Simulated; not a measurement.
# From contact to tunnelling in a linear Sb chain, part 5 of 5

Aim: how does the conductance of a linear Sb chain fall as one bond is opened?

DFT PBE, plane waves, PAW; relaxation of a chain's period (the session's first sound run).

So far, conductance of the junction (G₀): step 4 (transmission between the leads, stretch of the bond -0.2 Å) 2.93; step 9 (stretch of the bond 1.8 Å) 0.250; step 11 (stretch of the bond 2.5 Å) 0.0529; step 12 (stretch of the bond 3.3 Å) 0.00876; step 13 (stretch of the bond 4.2 Å) 0.00116.

## (16) A repeat with changed settings

This step: DFT PBE, plane waves, PAW; transmission of a junction in a chain; changed: kpoints.mp_grid.grid = [1, 1, 1], hamiltonian.dispersion = "d3bjatm", magnetization = {"spin_polarized": true}.

The atoms of the transmission run (1.2 Å) are kept and the input is varied, to see whether the result depends on it.

Input file input.yaml:

```yaml
crystal:
  lattice:
    - [7.5, 0.0, 0.0]
    - [0.0, 7.5, 0.0]
    - [0.0, 0.0, 34.0310313635]
  atoms:
    - { symbol: Sb, position: [0.5, 0.5, 0.0] }
    - { symbol: Sb, position: [0.5, 0.5, 0.080394839] }
    - { symbol: Sb, position: [0.5, 0.5, 0.160789678] }
    - { symbol: Sb, position: [0.5, 0.5, 0.241184516] }
    - { symbol: Sb, position: [0.5, 0.5, 0.321579355] }
    - { symbol: Sb, position: [0.5, 0.5, 0.401974194] }
    - { symbol: Sb, position: [0.5, 0.5, 0.517630967] }
    - { symbol: Sb, position: [0.5, 0.5, 0.598025806] }
    - { symbol: Sb, position: [0.5, 0.5, 0.678420645] }
    - { symbol: Sb, position: [0.5, 0.5, 0.758815484] }
    - { symbol: Sb, position: [0.5, 0.5, 0.839210322] }
    - { symbol: Sb, position: [0.5, 0.5, 0.919605161] }
kpoints:
  mp_grid: { grid: [1, 1, 1] }
scf:
  occupations: { method: fermi_dirac, width: 0.05 }
hamiltonian:
  xc: pbe
  dispersion: d3bjatm
output:
  transmission:
    e_range: [-2, 2]
    de: 0.035
    kmesh: [1, 1]
    reduced_basis: true
    leads: [[11, 0]]
  dos: { projected: true, e_range: [-4, 3] }
  write_potential: true
  write_density: true
  volumetric_format: npy
magnetization:
  spin_polarized: true
```

The run is started by

```bash
$ dft run input.yaml --threads 4 --pin off --max-ram 8192MiB --backend cpu --events-out ev --progress --plain --runs-dir out
```

Numbers of over 12 decimals in the logs are rounded to 6 here.

Log:

```text
[...]
Crystal: 12 atoms, lattice volume = 1914.246 Å³
Basis set: ecut = 420 eV, 37457 PW (Γ)
Bands: 108, of which v1, the nominal top of the filled ones, is band 90 counted from 1 (89 counted from 0)
Symmetry: 16 space group operations
[...]
k-points: 1
[...]
SCF iter   1: F=—  HF=-77800.489741 eV  |F-HF|=—  |Δ(HF+E_count)|=         —  Δρ=3.22e-3 (↑3.22e-3 ↓3.22e-3)  dr2=2.36e0  dr2_m=0.00e0  M=0.000 μB ∫|m|=0.000 μB  β_m=0.30  ethr=1.26e-3  ⟨swp⟩=2.0  Hψ=520  notcnv=0
[...]
spin=Collinear: Resta preconditioning applied to the charge; magnetization (m = ρ↑ − ρ↓) channel mixes plain (no charge-response kernel on spin).
SCF iter   2: F=—  HF=-77801.041394 eV  |F-HF|=—  |Δ(HF+E_count)|=   5.52e-1  Δρ=3.89e-3 (↑3.89e-3 ↓3.89e-3)  dr2=3.37e1  dr2_m=0.00e0  M=0.000 μB ∫|m|=0.000 μB  β_m=0.10  ethr=1.26e-3  ⟨swp⟩=3.0  Hψ=270  notcnv=0  defer=3  recentre
[...]
SCF iter  30: F=-77800.014645 eV  HF=-77800.014645 eV  |F-HF|=7.42e-10  |Δ(HF+E_count)|=  7.28e-11  Δρ=9.82e-8 (↑8.07e-8 ↓9.82e-8)  dr2=1.23e-9  dr2_m=9.43e-11  M=1.903 μB ∫|m|=4.107 μB  ethr=2.04e-11  ⟨swp⟩=1.5  Hψ=225  notcnv=0
SCF 1 converged in 30 iterations: F = -77800.014645 eV  dr2 = 1.23e-9
[...]
transmission: 86 of 516 steps passed
transmission: 129 of 516 steps passed
[...]
transmission: 516 of 516 steps passed
[...]
SCF converged after 30 iterations
Magnetization: 1.9028 μB (90.9514 up, 89.0486 down)
Absolute magnetization: 4.1331 μB (∫|ρ↑−ρ↓|, with the PAW one-centre terms)
[...]
Per-site moments (μB) at R_I (Å): [(0.004508, 1.128567), (0.072818, 1.128567), (-0.066129, 1.128567), (0.162618, 1.128567), (-0.123729, 1.128567), (0.289259, 1.128567), (0.289259, 1.128567), (-0.123729, 1.128567), (0.162618, 1.128567), (-0.066129, 1.128567), (0.072818, 1.128567), (0.004508, 1.128567)]
Free energy (F): -77800.014645 eV
[...]
Internal energy: -77799.923606 eV  (E = F + TS)
E sigma→0 (E₀):  -77799.969125 eV
Entropy (-TS):   -0.091040 eV (-7.587 meV/atom)
Fermi energy:    -2.108109 eV
[...]
--- Band table (eV) ---
  k-point 0 ↑: bands = [... 86 lower, -2.6177, -2.6177, -2.3426, -2.3426, -2.2795, -1.7316, -1.7316, -1.3747, ... 14 higher]
  k-point 0 ↓: bands = [... 86 lower, -2.4078, -2.4078, -2.1516, -2.0304, -2.0304, -1.5528, -1.5528, -1.2774, ... 14 higher]
--- Transmission ---
  basis      : 497 plane waves across, 43 finite elements along
  points     : 1, standing for a mesh of 1 x 1
[...]
filled         : 105.0 meV under the level at which it is neutral
    channels       : 3.000000e0 up, 3.000000e0 down
[...]
junction   : crystal 0 to crystal 0, -0.67 to 30.63 Å
    transmission   : 5.365104e-1 up, 5.600383e-1 down
    error estimate : 1.296010e-4 up, 1.613658e-4 down from the reduction of the transverse basis, at the most 4.812756e-4 at -1.545000 eV
    conductance    : 7.6475e13 S/m² at 300 K (7.6555e13 on every other energy)
[...]
resistance     : 1.0653e-2 Ω µm² beyond half of each lead's own
```

Elapsed: 81 s, on 4 threads of Arm Neoverse V1, shared host; peak memory 1.7 GiB; 4.9 min of CPU time.

Residual by cycle:

cycle, log10 residual and a bar from the least value:
```
        1        0.4 ##############################
        4       -0.2 ############################
        6        0.2 #############################
        9       -0.6 ###########################
       12       -1.4 ########################
       14       -2.5 #####################
       17       -2.1 ######################
       19       -3.7 #################
       22       -4.8 #############
       25       -6.0 #########
       27       -6.8 #######
       30       -8.9
```

The run finished with changed settings (kpoints.mp_grid.grid = [1, 1, 1], hamiltonian.dispersion = "d3bjatm" and magnetization = {"spin_polarized": true}); it serves as a test.

## (17) The same system on other settings: output.transmission.temperature = 77.0

This step: DFT PBE, plane waves, PAW; transmission of a junction in a chain; changed: output.transmission.temperature = 77.0.

The atoms of the transmission run (1.2 Å) are kept and the input is varied, to see whether the result depends on it.

input.yaml: that of step 16 with these lines changed.

```diff
@@ -19,3 +19,3 @@
 kpoints:
-  mp_grid: { grid: [1, 1, 1] }
+  mp_grid: { grid: [1, 1, 4] }
 scf:
@@ -24,3 +24,2 @@
   xc: pbe
-  dispersion: d3bjatm
 output:
@@ -32,2 +31,3 @@
     leads: [[11, 0]]
+    temperature: 77.0
   dos: { projected: true, e_range: [-4, 3] }
@@ -36,3 +36 @@
   volumetric_format: npy
-magnetization:
-  spin_polarized: true
```

Log:

```text
[...]
Crystal: 12 atoms, lattice volume = 1914.246 Å³
Basis set: ecut = 420 eV, 37457 PW (Γ)
Bands: 108, of which v1, the nominal top of the filled ones, is band 90 counted from 1 (89 counted from 0)
Symmetry: 16 space group operations
[...]
k-points: 3 of 4
[...]
SCF iter   1: F=—  HF=-77799.166972 eV  |F-HF|=—  |Δ(HF+E_count)|=         —  Δρ=2.95e-3  dr2=6.92e-1  ethr=1.77e-3  ⟨swp⟩=6.3  Hψ=1219  notcnv=0  defer=3
[...]
SCF iter  10: F=-77799.062221 eV  HF=-77799.062221 eV  |F-HF|=8.32e-9  |Δ(HF+E_count)|=   4.90e-8  Δρ=7.15e-7  dr2=1.75e-8  ethr=5.56e-11  ⟨swp⟩=12.3  Hψ=967  notcnv=0
SCF 1 converged in 10 iterations: F = -77799.062221 eV  dr2 = 1.75e-8
[...]
transmission: 43 of 258 steps passed
transmission: 86 of 258 steps passed
[...]
transmission: 258 of 258 steps passed
[...]
SCF converged after 10 iterations
Free energy (F): -77799.062221 eV
[...]
Internal energy: -77798.931549 eV  (E = F + TS)
E sigma→0 (E₀):  -77798.996885 eV
Entropy (-TS):   -0.130673 eV (-10.889 meV/atom)
Fermi energy:    -2.109021 eV
[...]
--- Band table (eV) ---
  k-point 0: bands = [... 86 lower, -2.5324, -2.5324, -2.3213, -2.2413, -2.2413, -1.7229, -1.7229, -1.3954, ... 14 higher]
  k-point 1: bands = [... 86 lower, -2.5742, -2.5742, -2.1858, -2.1858, -2.0747, -1.7890, -1.7890, -1.3290, ... 14 higher]
  k-point 2: bands = [... 86 lower, -2.6129, -2.6129, -2.1255, -2.1255, -1.8566, -1.8566, -1.8172, -1.2628, ... 14 higher]
--- Transmission ---
  basis      : 497 plane waves across, 43 finite elements along
  points     : 1, standing for a mesh of 1 x 1
[...]
channels       : 3.000000e0 a spin
    conductance    : none, the energies end too early or step too widely for 77 K: set another output.transmission.e_range or a lower de, or, where they end at an eighth of basis.ecutwfc, a higher one
  junction   : crystal 0 to crystal 0, -0.67 to 30.63 Å
    transmission   : 8.613734e-1 a spin
[...]
```

Wall time 50 s (4 threads); peak memory 3.2 GiB.

Side by side:

```
                            quantity  unsound run  this run  difference
                   total moment (μB)       1.9028         0        1.90
                absolute moment (μB)       4.1331         0        4.13
step of the lead's Hamiltonian (meV)         59.2      61.7        -2.5
```

One result that differs is the total moment, 1.90 μB against 0 μB.

Numbers from this step:

- energy at zero smearing: -77798.9969 eV
- transmission at the energy nearest the Fermi level, one spin: 0.8614
- step of the lead's Hamiltonian: 61.7 meV

The transmission, one spin by energy, zero at the Fermi level:

```
energy (eV)  transmission, one spin
      -2.00                   0.274
      -1.90                   0.282
      -1.79                   0.290
      -1.69                   0.298
      -1.58                   0.316
      -1.48                   0.348
      -1.37                   0.373
      -1.23                   0.414
      -1.12                   0.452
      -1.02                   0.484
      -0.92                   0.501
      -0.81                   0.509
      -0.70                   0.518
      -0.60                   0.535
      -0.49                   0.565
      -0.39                   0.611
      -0.28                   0.675
      -0.18                   0.751
      -0.07                   0.825
      -0.01                   0.861
       0.07                   0.883
       0.14                   0.889
       0.17                   0.886
       0.28                   0.865
       0.38                   0.835
       0.48                   0.810
       0.59                   0.794
       0.69                   0.788
       0.80                   0.792
       0.91                   0.803
       1.01                   0.814
       1.11                   0.821
       1.22                   0.819
       1.36                   0.799
       1.47                   0.772
       1.57                   0.741
       1.68                   0.708
       1.78                   0.672
       1.89                   0.627
       1.99                   0.535
```

It took 50 s against 48 s for the run it varies; the program gives no conductance for this window, step and temperature, so that result is lost.

The transmission at the energy nearest the Fermi level, one spin, channels at the energy nearest the Fermi level, one spin and step of the lead's Hamiltonian stay within 0.2 % plus 0.001 of the run it varies.

## (18) Outcome

```
conductance, bond stretched by -0.2 Å      : 2.93 G₀
conductance, bond stretched by 0.3 Å       : 2.80 G₀
conductance, bond stretched by 0.7 Å       : 1.95 G₀
conductance, bond stretched by 1.2 Å       : 0.860 G₀
conductance, bond stretched by 1.8 Å       : 0.250 G₀
conductance, bond stretched by 2.5 Å       : 0.0529 G₀
conductance, bond stretched by 3.3 Å       : 0.00876 G₀
conductance, bond stretched by 4.2 Å       : 0.00116 G₀
mean slope of −ln G over the 4 widest gaps : 2.24 per Å, one decade in 1.03 Å
```

What this shows: The conductance falls from 2.93 G₀ to 0.00116 G₀ as the bond goes from -0.2 to 4.2 Å of stretch. If the last points tunnel through a flat barrier, the slope of 2.24 per Å, fitted over the 4 widest gaps, answers to an apparent barrier of 4.8 eV; this is no work function, since the chain's confinement and orbital character enter. The other bonds were kept at the relaxed length, so the jump to contact of a real chain is absent. Transport is coherent and elastic here: the atoms are frozen, so scattering by vibrations plays no part. Spin-orbit coupling is left out, which matters for the bands of heavy atoms. In 9 runs the program finds the step of the lead's Hamiltonian too large, so longer leads may change the transmission. One term of the program's error estimate for a conductance, of a junction or of the perfect wire, reaches 16 % in this session. The lead's cell of one atom keeps the chain straight and evenly spaced; a zigzag or dimerised form may lie lower.

[Logs are printed without paths, hosts, clocks, repeated set-up lines and the standing remarks that a program may print on its own settings, such as how far it seeks lower states.]

[Hosts, paths, dates, database ids (printed as entryN), source tags and the programs' standing remarks are cut or masked in the printed files.]
